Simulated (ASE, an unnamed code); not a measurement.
# 1/2<111> screw dislocation dipole in Li (180 atoms): cheaper and dearer calculations compared

Aim: see how far forces, energy and pressure of 1/2<111> screw dislocation dipole in Li (180 atoms) move when the settings change, and what each change costs.

Calculated with the unnamed code; Kohn-Sham DFT, PBE, PAW (set soft_2), plane waves.

In doubt: too few empty bands were carried (step 4), so the values of those runs are not to be relied on.

## (1) Set-up

The cell holds 180 atoms: 180 Li. Cell: a = 51.586 Å, b = 24.866 Å, c = 3.040 Å, α = 93.5°, β = 90.0°, γ = 90.0°. It derives from Li (bcc). Bcc Li (a = 3.51 Å), x, y, z along [11-2], [-110], [111], 6 x 5 x 1 period; two opposite 1/2<111> screw dislocations along z, half a cell apart on one glide plane, laid by the isotropic elastic field summed over images, cell tilted by half the Burgers vector; not relaxed, displaced by a Gaussian of 0.02 Å.

Before any run, some limits are plain. The cell is under 6 Å thick along one periodic direction, so every atom has periodic images of itself close by, which move with it. The host structure and its lattice constant were typed by rule, without a check against the phase diagram.

## (2) Plane-wave single point

This run is the reference for what follows, at a cutoff of 420 eV.

File input.yaml:

```yaml
crystal:
  lattice:
    - [51.58625, 0.0, 0.0]
    - [0.0, 24.81945, -1.51985]
    - [0.0, 0.0, 3.03975]
  atoms:
    - { symbol: Li, position: [0.9173, 0.09951, 0.16656] }
    - { symbol: Li, position: [0.97181, 0.1007, 0.49026] }
    - { symbol: Li, position: [0.83401, 0.99939, 0.16868] }
    - { symbol: Li, position: [0.88879, 0.00118, 0.48501] }
    - { symbol: Li, position: [0.94432, 0.99969, 0.83824] }
    - { symbol: Li, position: [0.91624, 0.29986, 0.16492] }
    - { symbol: Li, position: [0.97224, 0.30047, 0.49886] }
    - { symbol: Li, position: [0.83378, 0.20073, 0.18673] }
    - { symbol: Li, position: [0.88924, 0.19945, 0.50656] }
    - { symbol: Li, position: [0.94408, 0.19978, 0.84307] }
    - { symbol: Li, position: [0.74973, 0.09968, 0.19623] }
    - { symbol: Li, position: [0.80523, 0.09946, 0.51623] }
    - { symbol: Li, position: [0.86068, 0.10019, 0.85142] }
    - { symbol: Li, position: [0.66695, 0.99985, 0.18157] }
    - { symbol: Li, position: [0.72193, 0.00136, 0.51299] }
    - { symbol: Li, position: [0.77753, 0.00015, 0.85203] }
    - { symbol: Li, position: [0.91671, 0.5005, 0.15892] }
    - { symbol: Li, position: [0.97209, 0.49908, 0.48654] }
    - { symbol: Li, position: [0.83325, 0.40047, 0.17426] }
    - { symbol: Li, position: [0.88925, 0.40023, 0.50436] }
    - { symbol: Li, position: [0.94415, 0.40101, 0.83516] }
    - { symbol: Li, position: [0.74988, 0.30039, 0.22223] }
    - { symbol: Li, position: [0.80599, 0.30122, 0.53685] }
    - { symbol: Li, position: [0.86057, 0.29884, 0.8378] }
    - { symbol: Li, position: [0.66673, 0.20071, 0.29929] }
    - { symbol: Li, position: [0.72144, 0.19975, 0.58058] }
    - { symbol: Li, position: [0.77787, 0.20061, 0.86892] }
    - { symbol: Li, position: [0.58326, 0.10015, 0.28123] }
    - { symbol: Li, position: [0.63897, 0.1001, 0.58441] }
    - { symbol: Li, position: [0.69459, 0.1001, 0.90101] }
    - { symbol: Li, position: [0.50046, 0.00015, 0.20325] }
    - { symbol: Li, position: [0.55531, 0.00034, 0.53607] }
    [... 142 atom lines left out ...]
    - { symbol: Li, position: [0.19449, 0.90142, 0.80661] }
    - { symbol: Li, position: [0.00028, 0.80105, 0.14341] }
    - { symbol: Li, position: [0.0558, 0.80114, 0.48113] }
    - { symbol: Li, position: [0.1108, 0.7998, 0.78702] }
    - { symbol: Li, position: [0.02767, 0.69968, 0.80771] }
    - { symbol: Li, position: [0.02764, 0.89856, 0.82239] }
kpoints:
  mp_grid: { grid: [1, 1, 7] }
hamiltonian:
  xc: pbe
scf:
  occupations: { method: fermi_dirac, width: 0.1 }
output:
  forces: true
  stress: true
  populations: true
  dos:
    method: { smearing: { sigma: 0.1 } }
    de: 0.1
    projected: { site_lists: { Li: [Li] } }
  eigenvalues: true
  write_density: true
  write_potential: true
  volumetric_format: npy
```

The run is started by

```sh
dft run input.yaml --threads 8 --pin off --max-ram 15872MiB --backend cpu --events-out ev --progress --plain --runs-dir out
```

Numbers of over 12 decimals in the logs are rounded to 6 here.

The program printed:

```text
Engine: dft, x86_64-unknown-linux-gnu
Pseudopotentials: kind: paw
Pseudopotential: Li, paw, valence charge 3, recommended cutoff 420 eV (normal), Li.paw
Functional definition: PBE
  parameter kappa = 0.804
  parameter beta = 0.066725
  exchange = pbe_x(kappa = kappa, mu = beta*pi^2/3)
  correlation = pbe_c(beta = beta)
Crystal: 180 atoms, lattice volume = 3891.921 Å³
Basis set: ecut = 420 eV, 75647 PW (Γ), exchange–correlation on 720×360×48 points (8 copies of the dense FFT grid, shifted against one another)
Bands: 450, of which v1, the nominal top of the filled ones, is band 270 counted from 1 (269 counted from 0)
Symmetry: 1 space group operations
Space group: P1 (ITA 1), of the structure as read, at distance tolerance 1.6e-4 Å
k-points: 4 of 7 (time reversal used)
Non-local potential: Li, projectors of the file, l = 0: 3, l = 1: 2, l = 2: 1
PAW form: soft (Blöchl's): semilocal exchange-correlation on the pseudo side does not see the compensation charge
PAW one-centre angular grid: Li, 110 points (default); XC on 64 Gauss nodes
Initial density: superposition of atomic densities (neutral atoms: chi_scale 0, normalization atom), corrected by the library's trained network
Initial wavefunctions: pseudopotential atomic-orbital guess
Functional: x = pbe(κ = 0.804, μ = 0.219515), c = pbe(β = 0.066725)
SCF iter   1: F=—  HF=-36844.491624 eV  |F-HF|=—  |Δ(HF+E_count)|=         —  Δρ=2.82e-4  dr2=5.56e-2  ethr=1.77e-3  ⟨swp⟩=10.2  Hψ=10978  notcnv=0  defer=259
preconditioner: auto → Kerker (q_TF=auto, 1.963 Å⁻¹)  [metal: Δε(μ)=0.009 eV  Ē_g=3.848 eV  σ=0.100 eV  W_gap=0.02  n_scr=386 (ndim 8)  ℏωp=8.0 eV  f_vac=0.000  D(μ)=76.42/eV (n_scr^D=368)]
SCF iter   2: F=—  HF=-36844.473885 eV  |F-HF|=—  |Δ(HF+E_count)|=   1.77e-2  Δρ=1.92e-4  dr2=2.03e-2  ethr=1.03e-5  ⟨swp⟩=3.2  Hψ=2224  notcnv=0  defer=203
SCF iter   3: F=—  HF=-36844.473630 eV  |F-HF|=—  |Δ(HF+E_count)|=   2.56e-4  Δρ=4.35e-5  dr2=3.74e-4  ethr=3.77e-6  ⟨swp⟩=1.0  Hψ=1516  notcnv=0  defer=203
SCF iter   4: F=—  HF=-36844.473614 eV  |F-HF|=—  |Δ(HF+E_count)|=   1.57e-5  Δρ=2.32e-5  dr2=1.22e-4  ethr=6.92e-8  ⟨swp⟩=1.2  Hψ=1559  notcnv=0  defer=203
SCF iter   5: F=—  HF=-36844.473624 eV  |F-HF|=—  |Δ(HF+E_count)|=   1.03e-5  Δρ=3.77e-6  dr2=1.45e-6  ethr=2.26e-8  ⟨swp⟩=1.0  Hψ=1516  notcnv=0  defer=203
SCF iter   6: F=—  HF=-36844.473724 eV  |F-HF|=—  |Δ(HF+E_count)|=   9.97e-5  Δρ=1.43e-6  dr2=4.03e-7  ethr=2.68e-10  ⟨swp⟩=2.5  Hψ=3054  notcnv=0  defer=203
SCF iter   7: F=-36844.473724 eV  HF=-36844.473724 eV  |F-HF|=3.04e-8  |Δ(HF+E_count)|=   4.55e-8  Δρ=3.54e-7  dr2=3.84e-8  ethr=1.85e-11  ⟨swp⟩=20.5  Hψ=12777  notcnv=0
SCF 1 converged in 7 iterations: F = -36844.473724 eV  dr2 = 3.84e-8
  greatest PAW one-centre occupation: 1.000 electrons in one spin orbital (limit 2), on the Li atom at site 57 (counted from 0), in its partial waves of l = 0
SCF converged after 7 iterations
Free energy (F): -36844.473724 eV
Harris-Foulkes:  -36844.473724 eV  (|F-HF|=3.04e-8)
Internal energy: -36841.907460 eV  (E = F + TS)
E sigma→0 (E₀):  -36843.190592 eV
Entropy (-TS):   -2.566264 eV (-14.257 meV/atom)
Fermi energy:    0.815868 eV
--- Per-component energies (eV) ---
  E_band       = -16582.212493
  E_kinetic    = 3778.006359
  E_local      = -24152.072184  (includes V_loc(G=0)·N_el)
  E_nonlocal   = -5988.954762
  E_hartree    = 7182.010505
  E_xc         = -1793.887761
  E_vxc        = -2308.568859  (∫ρ·V_xc dr)
  E_paw        = -3780.588953  (= ΣΔE_a)
  E_vpaw       = -2274.649228  (= ΣTr[D̂ρ^β])
  E_aug_tail   = 0.002036  (compensation charges beyond the density's cutoff)
  E_ewald      = -12086.422701
  E_smearing   = -2.566264  (= −TS)
  E_closure    = -0.000000  (closes the sum)
  Σ components = -36844.473724   (vs F -36844.473724, Δ=0.00e0)
--- Forces (eV/Å), atoms counted from 1 ---
  atom   1  Li    -0.04859135     0.01751693    -0.00725298
  atom   2  Li     0.04865633    -0.02825708     0.01493575
  atom   3  Li    -0.06007865     0.02699011     0.00239965
  atom   4  Li     0.02677594    -0.03871953     0.01155564
  atom   5  Li    -0.01748948     0.00999358    -0.01985397
  atom   6  Li     0.01427484     0.00659479     0.00151843
  atom   7  Li    -0.02594908     0.00037893     0.00858844
  atom   8  Li    -0.03497953    -0.01824430     0.00601297
  atom   9  Li    -0.01209583    -0.00456361     0.00108539
  atom  10  Li     0.03880695     0.01611576    -0.00189730
  atom  11  Li     0.01736230     0.04044800     0.00449204
  atom  12  Li     0.01856372     0.01514248    -0.00253419
  atom  13  Li     0.02951324    -0.00239412    -0.00762487
  atom  14  Li    -0.02668808     0.00237955     0.00462780
[...]
atom 179  Li    -0.00982754     0.01918319    -0.00685435
  atom 180  Li     0.00758104     0.04397281     0.00111909
  max |Σ_I F_I| component: 2.01e-6 eV/Å
--- Stress (GPa, compression-positive) ---
       -0.842091      -0.006526       0.023333
       -0.006526      -0.591345       0.139620
        0.023333       0.139620      -0.998937
  P = ⅓ Tr σ = -0.8108 GPa (-8.108 kbar)
--- Band table (eV) ---
  k-point 0: bands = ["-45.8552", "-45.8457", "-45.8441", "-45.8378", [... 434 levels ...], "5.3653", "5.5491", "5.5579", "5.6204", "5.6252", "5.6273", "5.6333", "6.2330", "6.2428", "6.2480", "6.2598", "6.3397"]
[...]
--- Löwdin populations: 180 sites ---
  site symbol       q [e]
     0     Li      2.9082
     1     Li      2.9106
     2     Li      2.9114
[...]
179     Li      2.9113
  spilling = 0.029718 (of n_electrons = 540.000000)
```

Run time: 4.9 min. Hardware: 8 threads of AMD EPYC 7R13 (Zen 3), shared host; peak memory 10 GiB; 37 min of CPU time.

The program notes that it cut back its work space to fit the memory limit.

Read from the output:

| Property | Result |
| --- | --- |
| free energy | -36844.4737 eV |
| free energy per atom | -204.6915 eV/atom |
| SCF cycles | 7 |
| pressure | -0.8108 GPa |
| r.m.s. force component | 0.02651 eV/Å |
| longest force | 0.1521 eV/Å |
| Fermi energy | 0.8159 eV |
| levels partly filled by over 2 per cent | 133 |
| spilling of the projection | 0.02972 |

The r.m.s. force component of 0.027 eV/Å and the pressure of -0.81 GPa set the scale for the differences below.

## (3) Dispersion D3(BJ)

Semilocal functionals miss long-range dispersion, so a term for it is added. Such a term doesn't depend on the density, so the levels stay.

This step: Kohn-Sham DFT, PBE+D3(BJ), PAW (set soft_2), plane waves (unnamed code).

input.yaml, the sections that differ from step 2:

```yaml
hamiltonian:
  xc: pbe
  dispersion: d3bj
output:
  forces: true
  stress: true
  populations: intrinsic
  dos:
    method: { smearing: { sigma: 0.15 } }
    de: 0.1
    projected: { site_lists: { Li: [Li] } }
  eigenvalues: true
# crystal, kpoints, scf: as in step 2
```

The program printed:

```text
[...]
Crystal: 180 atoms, lattice volume = 3891.921 Å³
Basis set: ecut = 420 eV, 75647 PW (Γ), exchange–correlation on 720×360×48 points (8 copies of the dense FFT grid, shifted against one another)
Bands: 450, of which v1, the nominal top of the filled ones, is band 270 counted from 1 (269 counted from 0)
Symmetry: 1 space group operations
[...]
k-points: 4 of 7 (time reversal used)
[...]
SCF iter   1: F=—  HF=-36873.069913 eV  |F-HF|=—  |Δ(HF+E_count)|=         —  Δρ=2.82e-4  dr2=5.56e-2  ethr=1.77e-3  ⟨swp⟩=10.2  Hψ=10978  notcnv=0  defer=259
[...]
SCF iter   6: F=—  HF=-36873.052013 eV  |F-HF|=—  |Δ(HF+E_count)|=   9.97e-5  Δρ=1.43e-6  dr2=4.03e-7  ethr=2.68e-10  ⟨swp⟩=2.5  Hψ=3054  notcnv=0  defer=203
SCF iter   7: F=-36873.052013 eV  HF=-36873.052013 eV  |F-HF|=3.05e-8  |Δ(HF+E_count)|=   4.54e-8  Δρ=3.54e-7  dr2=3.85e-8  ethr=1.85e-11  ⟨swp⟩=16.8  Hψ=9779  notcnv=0
SCF 1 converged in 7 iterations: F = -36873.052013 eV  dr2 = 3.85e-8
[...]
SCF converged after 7 iterations
Free energy (F): -36873.052013 eV
[...]
Internal energy: -36870.485750 eV  (E = F + TS)
E sigma→0 (E₀):  -36871.768881 eV
Entropy (-TS):   -2.566264 eV (-14.257 meV/atom)
Fermi energy:    0.815868 eV
[...]
Σ components = -36873.052013   (vs F -36873.052013, Δ=0.00e0)
--- Forces (eV/Å), atoms counted from 1 ---
  atom   1  Li    -0.04904969     0.01739048    -0.00713066
  atom   2  Li     0.04856281    -0.02885234     0.01481840
  atom   3  Li    -0.06070299     0.02690220     0.00236181
  atom   4  Li     0.02741456    -0.03910359     0.01152189
[...]
atom 180  Li     0.00740111     0.04414073     0.00108597
  max |Σ_I F_I| component: 2.20e-6 eV/Å
--- Stress (GPa, compression-positive) ---
       -1.994403      -0.006537       0.023153
       -0.006537      -1.744120       0.139588
        0.023153       0.139588      -2.152592
  P = ⅓ Tr σ = -1.9637 GPa (-19.637 kbar)
--- Band table (eV) ---
[...]
--- intrinsic populations: 180 sites ---
  site symbol       q [e]
     0     Li      2.9955
     1     Li      2.9987
     2     Li      2.9994
[...]
179     Li      2.9993
  spilling = 0.000078 (of n_electrons = 540.000000)
```

Wall time 4.7 min (8 threads); peak memory 10 GiB.

Forces differ from the reference by 0.35 meV/Å r.m.s.; the pressure by -1.2 GPa.

## (4) Support functions low

The cell is solved in localised support functions. The level low gives here a grid of 216×108×12 points and a radius of 4.17 Å.

This step: Kohn-Sham DFT, PBE, PAW (set soft_2), localised support functions (low) (unnamed code).

input.yaml, the sections that differ from step 3:

```yaml
hamiltonian:
  xc: pbe
scf:
  occupations: { method: fermi_dirac, width: 0.1 }
  eigensolver: { kind: { support_functions: { accuracy: low } } }
  max_iter: 150
output:
  forces: true
  stress: true
# crystal, kpoints: as in step 3
```

The program printed:

```text
Warning: scf.eigensolver.kind.support_functions: disabling space-group detection — the functions' gradient is summed over unrotated k-points, so no spatial operation reduces the k-mesh or symmetrises the density; time reversal is kept, so that k and −k are solved as one point where they differ and the mesh holds both, and exact exchange and, on two spinor components, a DFT+U term hold to it where the run has them: [...]
settings of this run that can trade accuracy for cost: scf.eigensolver.kind.support_functions; scf.eigensolver.kind.support_functions.accuracy: low [...]
[...]
Crystal: 180 atoms, lattice volume = 3891.921 Å³
Basis set: ecut = 420 eV, 75647 PW (Γ), exchange–correlation on 720×360×48 points (8 copies of the dense FFT grid, shifted against one another)
Bands: 324, of which v1, the nominal top of the filled ones, is band 270 counted from 1 (269 counted from 0)
Symmetry: 1 space group operations
k-points: 4 of 7 (time reversal used)
[...]
Eigensolver: Support functions (low, 216×108×12 points, laid for a spacing of at most 0.257060 Å, radius 4.165419 Å, 1 species' potentials softened for the grid, 1 wholly corrected for its errors in the mean over positions, 1 with the egg-box correction, energy correction by stochastic trace)
[...]
SCF iter   1: F=—  HF=-36833.136190 eV  |F-HF|=—  |Δ(HF+E_count)|=         —  Δρ=3.76e-3  dr2=1.05e0  ethr=1.00e-1
[...]
SCF iter   8: F=—  HF=-36844.475836 eV  |F-HF|=—  |Δ(HF+E_count)|=   1.50e-3  Δρ=1.05e-6  dr2=2.31e-8  ethr=5.18e-11  κ⁻¹=5.9e-8(r=6)
SCF iter   9: F=-36844.476981 eV  HF=-36844.476981 eV  |F-HF|=2.35e-8  |Δ(HF+E_count)|=   1.14e-3  Δρ=7.09e-7  dr2=9.45e-9  ethr=4.28e-12
the highest band holds 1.345e-1 of 2 at k-index 0, k = (0.0000, 0.0000, 0.0000), over the threshold 1e-3 (by scf.eigensolver.empty_state_threshold) — raise scf.n_extra_bands (try 378 bands in all)
SCF 1 converged in 9 iterations: F = -36844.486692 eV  dr2 = 9.45e-9
[...]
SCF converged after 9 iterations
Stability not checked: this state was not tested for a lower state beside it, because the mixer in use, unlike msr1, does not test its closes by its own steps (another_mixer; see scf.mixing.algorithm and scf.lower_state_search)
Free energy (F): -36844.486692 eV
[...]
Internal energy: -36841.961954 eV  (E = F + TS)
E sigma→0 (E₀):  -36843.224323 eV
Entropy (-TS):   -2.524738 eV (-14.026 meV/atom)
Fermi energy:    0.816587 eV
[...]
Σ components = -36844.486692   (vs F -36844.486692, Δ=0.00e0)
--- Forces (eV/Å), atoms counted from 1 ---
  atom   1  Li    -0.04922750     0.01755491    -0.00706875
  atom   2  Li     0.04913396    -0.02809602     0.01726770
  atom   3  Li    -0.06075857     0.02691266     0.00194117
  atom   4  Li     0.02690273    -0.03849668     0.01468781
[...]
atom 180  Li     0.00780890     0.04417679     0.00377667
  max |Σ_I F_I| component: 1.20e-2 eV/Å
--- Stress (GPa, compression-positive) ---
       -0.842096      -0.006469       0.023358
       -0.006469      -0.605783       0.139928
        0.023358       0.139928      -0.986150
  P = ⅓ Tr σ = -0.8113 GPa (-8.113 kbar)
--- Band table (eV) ---
[...]
guard bands above this table: 0 of the run's 324 bands, where the rule asks 46: the bands that hold charge and the lowest empty level above them stay in the table. A level can be missing at the table's top as with no guard band: raise scf.n_extra_bands
[...]
```

Elapsed: 85 s, on 8 threads; peak memory 4.1 GiB; 11 min of CPU time.

The program notes that the band table was not solved further than the SCF left it, too few empty bands were carried and it switched symmetry off.

Keys that differ from the reference: support_functions.accuracy = "low" and scf.max_iter = 150.

Forces differ from the reference by 1.4 meV/Å r.m.s.; the energy by -0.072 meV/atom.

## (5) Cutoff 350 eV

A lower cutoff means fewer plane waves; the question is what that does to the forces. It goes from 420 to 350 eV.

This step: Kohn-Sham DFT, PBE, PAW (set soft_2), plane waves (unnamed code).

input.yaml, the sections that differ from step 4:

```yaml
scf:
  occupations: { method: fermi_dirac, width: 0.1 }
output:
  forces: true
  stress: true
  populations: true
  dos:
    method: { smearing: { sigma: 0.1 } }
    de: 0.1
    projected: { site_lists: { Li: [Li] } }
  eigenvalues: true
basis:
  ecutwfc: "350 eV"
# crystal, kpoints, hamiltonian: as in step 4
```

The program printed:

```text
Warning: basis.ecutwfc = 350 eV is below the records' recommended 420 eV, and the density's cutoff is lower with it unless basis.ecutrho_ratio is high enough to keep the records' density cutoff: compare with a run at a higher cutoff
[...]
Crystal: 180 atoms, lattice volume = 3891.921 Å³
Basis set: ecut = 350 eV, 58111 PW (Γ), exchange–correlation on 640×320×40 points (8 copies of the dense FFT grid, shifted against one another)
Bands: 450, of which v1, the nominal top of the filled ones, is band 270 counted from 1 (269 counted from 0)
Symmetry: 1 space group operations
[...]
k-points: 4 of 7 (time reversal used)
[...]
SCF iter   1: F=—  HF=-36844.462072 eV  |F-HF|=—  |Δ(HF+E_count)|=         —  Δρ=2.83e-4  dr2=5.53e-2  ethr=1.77e-3  ⟨swp⟩=10.8  Hψ=11103  notcnv=0  defer=275
[...]
SCF iter   7: F=—  HF=-36844.444543 eV  |F-HF|=—  |Δ(HF+E_count)|=   2.18e-7  Δρ=1.10e-6  dr2=2.57e-7  ethr=2.25e-10  ⟨swp⟩=1.0  Hψ=1520  notcnv=0  defer=212
SCF iter   8: F=-36844.444543 eV  HF=-36844.444543 eV  |F-HF|=6.88e-9  |Δ(HF+E_count)|=   2.54e-9  Δρ=2.20e-7  dr2=1.02e-8  ethr=1.85e-11  ⟨swp⟩=17.0  Hψ=8525  notcnv=0
SCF 1 converged in 8 iterations: F = -36844.444543 eV  dr2 = 1.02e-8
[...]
SCF converged after 8 iterations
Free energy (F): -36844.444543 eV
[...]
Internal energy: -36841.878304 eV  (E = F + TS)
E sigma→0 (E₀):  -36843.161423 eV
Entropy (-TS):   -2.566239 eV (-14.257 meV/atom)
Fermi energy:    0.815771 eV
[...]
Σ components = -36844.444543   (vs F -36844.444543, Δ=0.00e0)
--- Forces (eV/Å), atoms counted from 1 ---
  atom   1  Li    -0.04860906     0.01752359    -0.00725865
  atom   2  Li     0.04868398    -0.02826856     0.01494146
  atom   3  Li    -0.06009657     0.02700707     0.00239822
  atom   4  Li     0.02679153    -0.03873882     0.01156466
[...]
atom 180  Li     0.00758019     0.04398685     0.00111287
  max |Σ_I F_I| component: 8.88e-6 eV/Å
--- Stress (GPa, compression-positive) ---
       -0.842413      -0.006529       0.023333
       -0.006529      -0.591693       0.139623
        0.023333       0.139623      -0.999272
  P = ⅓ Tr σ = -0.8111 GPa (-8.111 kbar)
--- Band table (eV) ---
[...]
--- Löwdin populations: 180 sites ---
  site symbol       q [e]
     0     Li      2.9081
     1     Li      2.9104
     2     Li      2.9113
[...]
179     Li      2.9111
  spilling = 0.029770 (of n_electrons = 540.000000)
```

The job ended after 3.7 min (8 threads; peak memory 10 GiB; 28 min of CPU time).

The program notes that the cutoff lies under the one recommended for these potentials.

Forces differ from the reference by 0.01 meV/Å r.m.s.; the energy by +0.16 meV/atom.

(Part 1 of 2 ends here.)

[Logs are printed without paths, hosts, clocks, repeated set-up lines and the standing remarks that a program may print on its own settings, such as how far it seeks lower states.]

[Hosts, paths, dates, database ids (printed as entryN), source tags and the programs' standing remarks are cut or masked in the printed files.]
